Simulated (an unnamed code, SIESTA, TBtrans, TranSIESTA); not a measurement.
# Ag(111) with the stacking steps - - - -: electron transport, part 3 of 4

A study of how the conductance of Ag(111) with the stacking steps - - - - changes with the level of theory. The current runs along the third cell vector; the first and last atoms are layers of the leads.

SIESTA 5.4.2, TranSIESTA 5.4.2, TBtrans 5.4.2 and the unnamed code; PBE, numerical atomic orbitals (DZP), PseudoDojo norm-conserving files converted to PSML; other levels are named step by step (the session's first sound run).

So far, transmission at the Fermi level: step 4 (transmission at zero bias, case PBE, DZP) 0.798; step 5 (unnamed code, PBE, case plane waves) 0.797. Also open channels of the lead: step 4 0.805.

### Step 6. Self-consistent junction, 0 V, case basis SZ

This step: PBE, numerical atomic orbitals (SZ), PseudoDojo norm-conserving files converted to PSML; open system by non-equilibrium Green functions (TranSIESTA 5.4.2).

Changed here: basis SZ. A smaller basis is cheaper as a rule and a larger one more complete; the conductance shows what that is worth. The electrode was run again at this level first.

The input, DEV.fdf:

```
SystemLabel DEV
NumberOfAtoms 17
NumberOfSpecies 1
%block ChemicalSpeciesLabel
  1 47 Ag
%endblock ChemicalSpeciesLabel
LatticeConstant 1.0 Ang
%block LatticeVectors
  2.934493 0.000000 0.000000
  1.467247 2.541346 0.000000
  0.000000 0.000000 40.732061
%endblock LatticeVectors
AtomicCoordinatesFormat Ang
%block AtomicCoordinatesAndAtomicSpecies
  0.000000 0.000000 1.198002 1
  1.467247 0.847115 3.594005 1
  2.934493 1.694230 5.990009 1
  0.000000 0.000000 8.386013 1
  1.467247 0.847115 10.782016 1
  2.934493 1.694230 13.178020 1
  1.467247 0.847115 15.574024 1
  0.000000 0.000000 17.970027 1
  2.934493 1.694230 20.366031 1
  1.467247 0.847115 22.762034 1
  2.934493 1.694230 25.158038 1
  0.000000 0.000000 27.554042 1
  1.467247 0.847115 29.950045 1
  2.934493 1.694230 32.346049 1
  0.000000 0.000000 34.742052 1
  1.467247 0.847115 37.138056 1
  2.934493 1.694230 39.534060 1
%endblock AtomicCoordinatesAndAtomicSpecies
XC.Functional GGA
XC.Authors PBE
PAO.BasisSize SZ
PAO.EnergyShift 0.01 Ry
PAO.SplitNorm 0.15
Mesh.Cutoff 300 Ry
ElectronicTemperature 300 K
Spin non-polarized
MaxSCFIterations 200
SCF.MustConverge true
SCF.DM.Tolerance 0.002
SCF.H.Tolerance 0.03 eV
TS.SCF.DM.Tolerance 0.0001
TS.SCF.H.Tolerance 2.205e-04 Ry
SCF.Mixer.Method Pulay
SCF.Mixer.Weight 0.05
SCF.Mixer.History 10
WriteMullikenPop 1
%block kgrid.MonkhorstPack
  10 0 0 0.0
  0 10 0 0.0
  0 0 2 0.0
%endblock kgrid.MonkhorstPack
%block TS.Elecs
  Left
  Right
%endblock TS.Elecs
%block TS.Elec.Left
  HS ELEC.TSHS
  DM-init bulk
  chemical-potential Left
  semi-inf-direction -A3
  electrode-position 1
  bulk true
  Eta 0.0001 eV
  Out-of-core true
  tbt.Out-of-core false
%endblock TS.Elec.Left
%block TS.Elec.Right
  HS ELEC.TSHS
  DM-init bulk
  chemical-potential Right
  semi-inf-direction +A3
  electrode-position end -1
  bulk true
  Eta 0.0001 eV
  Out-of-core true
  tbt.Out-of-core false
%endblock TS.Elec.Right
%block TS.ChemPots
  Left
  Right
%endblock TS.ChemPots
%block TS.ChemPot.Left
  mu V/2
  contour.eq
    begin
      C-Left
      T-Left
    end
%endblock TS.ChemPot.Left
%block TS.Contour.C-Left
  part circle
  from -110.0 eV + V/2 to -10 kT + V/2
  points 40
  method g-legendre
%endblock TS.Contour.C-Left
%block TS.Contour.T-Left
  part tail
  from prev to inf
  points 10
  method g-fermi
%endblock TS.Contour.T-Left
%block TS.ChemPot.Right
  mu -V/2
  contour.eq
    begin
      C-Right
      T-Right
    end
%endblock TS.ChemPot.Right
%block TS.Contour.C-Right
  part circle
  from -110.0 eV - V/2 to -10 kT - V/2
  points 40
  method g-legendre
%endblock TS.Contour.C-Right
%block TS.Contour.T-Right
  part tail
  from prev to inf
  points 10
  method g-fermi
%endblock TS.Contour.T-Right
TS.Elecs.Neglect.Principal true
TS.Contours.Eq.Pole 2.5 eV
%block TS.Contours.nEq
  neq
%endblock TS.Contours.nEq
%block TS.Contour.nEq.neq
  part line
  from -|V|/2 - 5 kT to |V|/2 + 5 kT
  delta 0.02 eV
  method mid-rule
%endblock TS.Contour.nEq.neq
Diag.ParallelOverK true
SaveElectrostaticPotential true
DM.UseSaveDM true
SolutionMethod transiesta
TS.Voltage 0 eV
TS.SCF.dQ.Converge false
TS.Contours.nEq.Eta 0.005 eV
```

Command:

```console
$ OMP_NUM_THREADS=1 mpirun -n 4 siesta DEV.fdf > sz.scf0.out
```

The log of the run:

```text
[...]
initatomlists: Number of atoms, orbitals, and projectors:     17   170   306
siesta: k-grid: Number of k-points = 116
ts: Voltage                                         =    0.0000 Volts
Attempting to read DM, EDM from TSDE file... Failed...
Attempting to read DM from file... Failed...
InitMesh: MESH = 30 x 30 x 432 = 388800
[...]
iscf     Eharris(eV)        E_KS(eV)     FreeEng(eV)     dDmax    Ef(eV) dHmax(eV)
[...]
ts-scf:    9   -80196.636924   -80196.636360   -80196.636360  0.000057  0.925253  0.010989
[...]
ts-scf:   11   -80196.636785   -80196.636364   -80196.636364  0.000118  0.925253  0.000512
ts-q:   208.976    56.973     0.026    56.973     0.026 -0.547E-04
ts-scf:   12   -80196.636666   -80196.636519   -80196.636519  0.000018  0.925253  0.002989
[...]
SCF Convergence by DM+H criterion
max |DM_out - DM_in|         :     0.0000179393
max |H_out - H_in|      (eV) :     0.0029888097
     Q(TS) - Q(dev)          :    -0.0000547281
SCF cycle converged after 12 iterations
Total charge                  [Q]  :    322.99995
Excess charge                [dQ]  : -5.47281E-05
siesta:         Total =  -71634.233255
siesta:         Fermi =       0.925253
Job completed
```

The open region is not held to a fixed charge; it ends 5.5e-5 electron under neutrality, which is small.

### Step 7. T(E) at 0 V, case basis SZ

This step: PBE, numerical atomic orbitals (SZ), PseudoDojo norm-conserving files converted to PSML; open system by non-equilibrium Green functions (TBtrans 5.4.2).

The input, TBT.fdf:

```
TS.Voltage 0 eV
%block TBT.k
  18 0 0 0.0
  0 18 0 0.0
  0 0 1 0.0
%endblock TBT.k
%block TBT.Contour.line
  from -1.02 eV to 1.02 eV
  delta 0.04 eV
  method mid-rule
%endblock TBT.Contour.line
TBT.T.Bulk true
TBT.DOS.Gf true
TBT.T.Eig 0
TBT.Elecs.Eta 0.0001 eV
%include DEV.fdf
```

Command:

```console
$ OMP_NUM_THREADS=1 mpirun -n 4 tbtrans TBT.fdf > sz.tbt0.out
```

The log of the run:

```text
[set-up: chosen lines alone; mixer, timer, moment and ruler lines and repeats of a warning are left out throughout]
                           *  WELCOME TO TBtrans  *
reinit: Reading from file TBT.fdf
reinit: System Label: DEV
tbt: Number of transport k-points = 164
tbt: Electronic temperature (reference)             =  300.0000 K
tbt: No applied bias
tbt:           >> Electrodes <<
tbt: >> Left
tbt:   Chemical shift                               =    0.000000 eV
tbt:   Electronic temperature                       =  300.000000 K
[...]
tbt:   Electronic temperature                       =  300.000000 K
tbt:   Electrode self-energy imaginary Eta          =  0.1000E-03 eV
ts:              >> TBtrans contour <<
 Left principal cell is perfect!
 Right principal cell is perfect!
Region (11): [A]-device
  [ 4 -- 14 ]
  [ 1 -- 3 ]
  [ 4 -- 6 ]
  [ 15 -- 17 ]
  [ 12 -- 14 ]
Region (6): [TRI] device region
tbt: Estimated file size of DEV.TBT.nc: 5.529 MB
[...]
Currents (ensure entire Fermi function window):
Left -> Right, V [V] / I [A]:  0.00000     V /  0.00000     A
Left -> Right, V [V] / P [W]:  0.00000     V /  0.00000     W
```

One spin. Table of transmission by energy, zero at the Fermi level:

| energy (eV) | transmission |
| --- | --- |
| -1.000 | 0.744 |
| -0.920 | 0.744 |
| -0.880 | 0.744 |
| -0.800 | 0.778 |
| -0.720 | 0.781 |
| -0.640 | 0.781 |
| -0.600 | 0.781 |
| -0.520 | 0.781 |
| -0.440 | 0.781 |
| -0.360 | 0.781 |
| -0.320 | 0.781 |
| -0.240 | 0.781 |
| -0.160 | 0.781 |
| -0.120 | 0.781 |
| -0.040 | 0.781 |
| 0.000 | 0.799 |
| 0.040 | 0.799 |
| 0.120 | 0.836 |
| 0.160 | 0.872 |
| 0.240 | 0.873 |
| 0.320 | 0.873 |
| 0.360 | 0.873 |
| 0.440 | 0.873 |
| 0.520 | 0.873 |
| 0.600 | 0.873 |
| 0.640 | 0.876 |
| 0.720 | 0.909 |
| 0.800 | 0.910 |
| 0.880 | 0.909 |
| 0.920 | 0.909 |
| 1.000 | 0.909 |

The conductance is 0.797 G0, 0.81 % under that of the case PBE, DZP. Per area that is a resistance of 0.00121 Ω µm².

### Step 8. The junction at zero bias, case basis DZ

This step: PBE, numerical atomic orbitals (DZ), PseudoDojo norm-conserving files converted to PSML; open system by non-equilibrium Green functions (TranSIESTA 5.4.2).

Changed here: basis DZ. A smaller basis is cheaper as a rule and a larger one more complete; the conductance shows what that is worth. The electrode was run again at this level first.

Changes to DEV.fdf since step 6:

```diff
@@ -34,3 +34,3 @@
 XC.Authors PBE
-PAO.BasisSize SZ
+PAO.BasisSize DZ
 PAO.EnergyShift 0.01 Ry
```

Command:

```console
$ OMP_NUM_THREADS=1 mpirun -n 4 siesta DEV.fdf > dz.scf0.out
```

The log of the run:

```text
[...]
initatomlists: Number of atoms, orbitals, and projectors:     17   272   306
siesta: k-grid: Number of k-points = 116
ts: Voltage                                         =    0.0000 Volts
Attempting to read DM, EDM from TSDE file... Failed...
Attempting to read DM from file... Failed...
InitMesh: MESH = 30 x 30 x 432 = 388800
[...]
iscf     Eharris(eV)        E_KS(eV)     FreeEng(eV)     dDmax    Ef(eV) dHmax(eV)
[...]
ts-scf:   11   -80067.346084   -80067.348965   -80067.348965  0.000998 -1.974624  0.048992
[...]
ts-scf:   13   -80067.349022   -80067.350272   -80067.350272  0.000423 -1.974624  0.000220
ts-q:   209.209    57.204    -0.205    57.204    -0.205  0.245E-02
ts-scf:   14   -80067.350245   -80067.350259   -80067.350259  0.000004 -1.974624  0.000174
[...]
SCF Convergence by DM+H criterion
max |DM_out - DM_in|         :     0.0000038290
max |H_out - H_in|      (eV) :     0.0001738512
     Q(TS) - Q(dev)          :     0.0024508285
SCF cycle converged after 14 iterations
Total charge                  [Q]  :    323.00245
Excess charge                [dQ]  :  2.45083E-03
siesta:         Total =  -71667.588559
siesta:         Fermi =      -1.974624
Job completed
```

The open region is not held to a fixed charge; it ends 0.0024 electron over neutrality, which is small.

### Step 9. Transmission at zero bias, case basis DZ

This step: PBE, numerical atomic orbitals (DZ), PseudoDojo norm-conserving files converted to PSML; open system by non-equilibrium Green functions (TBtrans 5.4.2).

TBT.fdf is that of step 7.

Command:

```console
$ OMP_NUM_THREADS=1 mpirun -n 4 tbtrans TBT.fdf > dz.tbt0.out
```

The log of the run:

```text
[set-up: chosen lines alone; mixer, timer, moment and ruler lines and repeats of a warning are left out throughout]
                           *  WELCOME TO TBtrans  *
reinit: Reading from file TBT.fdf
reinit: System Label: DEV
tbt: Number of transport k-points = 164
tbt: Electronic temperature (reference)             =  300.0000 K
tbt: No applied bias
tbt:           >> Electrodes <<
tbt: >> Left
tbt:   Chemical shift                               =    0.000000 eV
tbt:   Electronic temperature                       =  300.000000 K
[...]
tbt:   Electronic temperature                       =  300.000000 K
tbt:   Electrode self-energy imaginary Eta          =  0.1000E-03 eV
ts:              >> TBtrans contour <<
 Left principal cell is perfect!
 Right principal cell is perfect!
Region (11): [A]-device
  [ 4 -- 14 ]
  [ 1 -- 3 ]
  [ 4 -- 6 ]
  [ 15 -- 17 ]
  [ 12 -- 14 ]
Region (6): [TRI] device region
tbt: Estimated file size of DEV.TBT.nc: 8.784 MB
[...]
Currents (ensure entire Fermi function window):
Left -> Right, V [V] / I [A]:  0.00000     V /  0.00000     A
Left -> Right, V [V] / P [W]:  0.00000     V /  0.00000     W
```

One spin. Table of transmission by energy, zero at the Fermi level:

| energy (eV) | transmission |
| --- | --- |
| -1.000 | 0.681 |
| -0.920 | 0.689 |
| -0.880 | 0.707 |
| -0.800 | 0.741 |
| -0.720 | 0.740 |
| -0.640 | 0.740 |
| -0.600 | 0.740 |
| -0.520 | 0.772 |
| -0.440 | 0.778 |
| -0.360 | 0.779 |
| -0.320 | 0.779 |
| -0.240 | 0.779 |
| -0.160 | 0.780 |
| -0.120 | 0.780 |
| -0.040 | 0.780 |
| 0.000 | 0.780 |
| 0.040 | 0.780 |
| 0.120 | 0.825 |
| 0.160 | 0.831 |
| 0.240 | 0.856 |
| 0.320 | 0.870 |
| 0.360 | 0.871 |
| 0.440 | 0.869 |
| 0.520 | 0.867 |
| 0.600 | 0.896 |
| 0.640 | 0.901 |
| 0.720 | 0.903 |
| 0.800 | 0.903 |
| 0.880 | 0.904 |
| 0.920 | 0.904 |
| 1.000 | 0.905 |

The conductance is 0.783 G0, 2.5 % under that of the case PBE, DZP. Per area that is a resistance of 0.00123 Ω µm².

### Step 10. Self-consistent junction, 0 V, case functional LDA

This step: LDA, numerical atomic orbitals (DZP), PseudoDojo norm-conserving files converted to PSML; open system by non-equilibrium Green functions (TranSIESTA 5.4.2).

Changed here: functional LDA. The functional moves the levels of the channel against the Fermi level. The electrode was run again at this level first.

Changes to DEV.fdf since step 8:

```diff
@@ -32,5 +32,5 @@
 %endblock AtomicCoordinatesAndAtomicSpecies
-XC.Functional GGA
-XC.Authors PBE
-PAO.BasisSize DZ
+XC.Functional LDA
+XC.Authors PW92
+PAO.BasisSize DZP
 PAO.EnergyShift 0.01 Ry
```

Command:

```console
$ OMP_NUM_THREADS=1 mpirun -n 4 siesta DEV.fdf > lda.scf0.out
```

The log of the run:

```text
[...]
initatomlists: Number of atoms, orbitals, and projectors:     17   323   306
siesta: k-grid: Number of k-points = 116
ts: Voltage                                         =    0.0000 Volts
Attempting to read DM, EDM from TSDE file... Failed...
Attempting to read DM from file... Failed...
InitMesh: MESH = 30 x 30 x 432 = 388800
[...]
iscf     Eharris(eV)        E_KS(eV)     FreeEng(eV)     dDmax    Ef(eV) dHmax(eV)
[...]
ts-scf:   12   -79909.928862   -79910.009407   -79910.009407  0.001474 -3.698067  0.009235
[...]
ts-scf:   14   -79910.014889   -79910.014812   -79910.014812  0.000059 -3.698067  0.006001
ts-q:   208.702    56.702     0.297    56.702     0.297 -0.215E-02
ts-scf:   15   -79910.007709   -79910.011275   -79910.011275  0.000052 -3.698067  0.001016
[...]
SCF Convergence by DM+H criterion
max |DM_out - DM_in|         :     0.0000519689
max |H_out - H_in|      (eV) :     0.0010163344
     Q(TS) - Q(dev)          :    -0.0021512605
SCF cycle converged after 15 iterations
Total charge                  [Q]  :    322.99785
Excess charge                [dQ]  : -2.15126E-03
siesta:         Total =  -71674.942112
siesta:         Fermi =      -3.698067
Job completed
```

The open region is not held to a fixed charge; it ends 0.0022 electron under neutrality, which is small.

### Step 11. Transmission at zero bias, case functional LDA

This step: LDA, numerical atomic orbitals (DZP), PseudoDojo norm-conserving files converted to PSML; open system by non-equilibrium Green functions (TBtrans 5.4.2).

TBT.fdf is that of step 9.

Command:

```console
$ OMP_NUM_THREADS=1 mpirun -n 4 tbtrans TBT.fdf > lda.tbt0.out
```

The log of the run:

```text
[set-up: chosen lines alone; mixer, timer, moment and ruler lines and repeats of a warning are left out throughout]
                           *  WELCOME TO TBtrans  *
reinit: Reading from file TBT.fdf
reinit: System Label: DEV
tbt: Number of transport k-points = 164
tbt: Electronic temperature (reference)             =  300.0000 K
tbt: No applied bias
tbt:           >> Electrodes <<
tbt: >> Left
tbt:   Chemical shift                               =    0.000000 eV
tbt:   Electronic temperature                       =  300.000000 K
[...]
tbt:   Electronic temperature                       =  300.000000 K
tbt:   Electrode self-energy imaginary Eta          =  0.1000E-03 eV
ts:              >> TBtrans contour <<
 Left principal cell is perfect!
 Right principal cell is perfect!
Region (11): [A]-device
  [ 4 -- 14 ]
  [ 1 -- 3 ]
  [ 4 -- 5 ]
  [ 15 -- 17 ]
  [ 13 -- 14 ]
Region (6): [TRI] device region
tbt: Estimated file size of DEV.TBT.nc: 10.411 MB
[...]
Currents (ensure entire Fermi function window):
Left -> Right, V [V] / I [A]:  0.00000     V /  0.00000     A
Left -> Right, V [V] / P [W]:  0.00000     V /  0.00000     W
```

One spin. Table of transmission by energy, zero at the Fermi level:

energy (eV), transmission and a bar from the least value:
```
   -1.000      0.646 
   -0.920      0.654 #
   -0.800      0.669 ###
   -0.720      0.667 ###
   -0.600      0.665 ##
   -0.520      0.683 #####
   -0.440      0.740 ############
   -0.320      0.780 #################
   -0.240      0.787 ##################
   -0.160      0.812 ######################
   -0.080      0.818 ######################
   -0.040      0.816 ######################
    0.000      0.797 ####################
    0.040      0.795 ###################
    0.160      0.793 ###################
    0.240      0.795 ###################
    0.320      0.798 ####################
    0.440      0.785 ##################
    0.520      0.799 ####################
    0.600      0.815 ######################
    0.720      0.874 ##############################
    0.800      0.875 ##############################
    0.920      0.876 ##############################
    1.000      0.877 ##############################
```

The conductance is 0.803 G0, within 0.5 % of that of the case PBE, DZP. Per area that is a resistance of 0.00120 Ω µm².

### Step 12. Self-consistent junction, 0 V, case periodic cell

This step: PBE, numerical atomic orbitals (DZP), PseudoDojo norm-conserving files converted to PSML; periodic run of the junction (SIESTA 5.4.2).

Changed here: periodic cell. A periodic run needs no contour and no self-energies in its cycle; at zero bias it agrees with the open one where the leads screen well.

Changes to DEV.fdf since step 10:

```diff
@@ -32,4 +32,4 @@
 %endblock AtomicCoordinatesAndAtomicSpecies
-XC.Functional LDA
-XC.Authors PW92
+XC.Functional GGA
+XC.Authors PBE
 PAO.BasisSize DZP
@@ -42,6 +42,4 @@
 SCF.MustConverge true
-SCF.DM.Tolerance 0.002
-SCF.H.Tolerance 0.03 eV
-TS.SCF.DM.Tolerance 0.0001
-TS.SCF.H.Tolerance 2.205e-04 Ry
+SCF.DM.Tolerance 0.0001
+SCF.H.Tolerance 0.001 eV
 SCF.Mixer.Method Pulay
@@ -139,5 +137,3 @@
 DM.UseSaveDM true
-SolutionMethod transiesta
-TS.Voltage 0 eV
-TS.SCF.dQ.Converge false
-TS.Contours.nEq.Eta 0.005 eV
+SolutionMethod diagon
+TS.HS.Save true
```

Command:

```console
$ OMP_NUM_THREADS=1 mpirun -n 4 siesta DEV.fdf > periodic.scf0.out
```

The log of the run:

```text
[...]
initatomlists: Number of atoms, orbitals, and projectors:     17   323   306
siesta: k-grid: Number of k-points = 116
Attempting to read DM from file... Failed...
InitMesh: MESH = 30 x 30 x 432 = 388800
[...]
iscf     Eharris(eV)        E_KS(eV)     FreeEng(eV)     dDmax    Ef(eV) dHmax(eV)
[...]
scf:   17   -71691.214555   -71691.214554   -71691.226807  0.000085 -2.168106  0.002698
   scf:   18   -71691.214555   -71691.214554   -71691.226808  0.000046 -2.168066  0.002409
   scf:   19   -71691.214554   -71691.214554   -71691.226808  0.000052 -2.168153  0.002057
   scf:   20   -71691.214556   -71691.214555   -71691.226808  0.000034 -2.168189  0.000569
[...]
SCF Convergence by DM+H criterion
max |DM_out - DM_in|         :     0.0000344268
max |H_out - H_in|      (eV) :     0.0005693956
SCF cycle converged after 20 iterations
siesta:         Total =  -71691.214555
siesta:         Fermi =      -2.168189
Job completed
```

Counted from each run's Fermi level, the end layer's on-site energies lie 0.038 eV from those of the bulk electrode, a small step on average.

(Continued in part 4 of 4.)

[Logs are printed without paths, hosts, clocks, repeated set-up lines and the standing remarks that a program may print on its own settings, such as how far it seeks lower states.]

[Hosts, paths, dates, database ids (printed as entryN), source tags and the programs' standing remarks are cut or masked in the printed files.]

[The hand estimate by Mott's formula is printed only where it lies within 25 % of the full integral.]
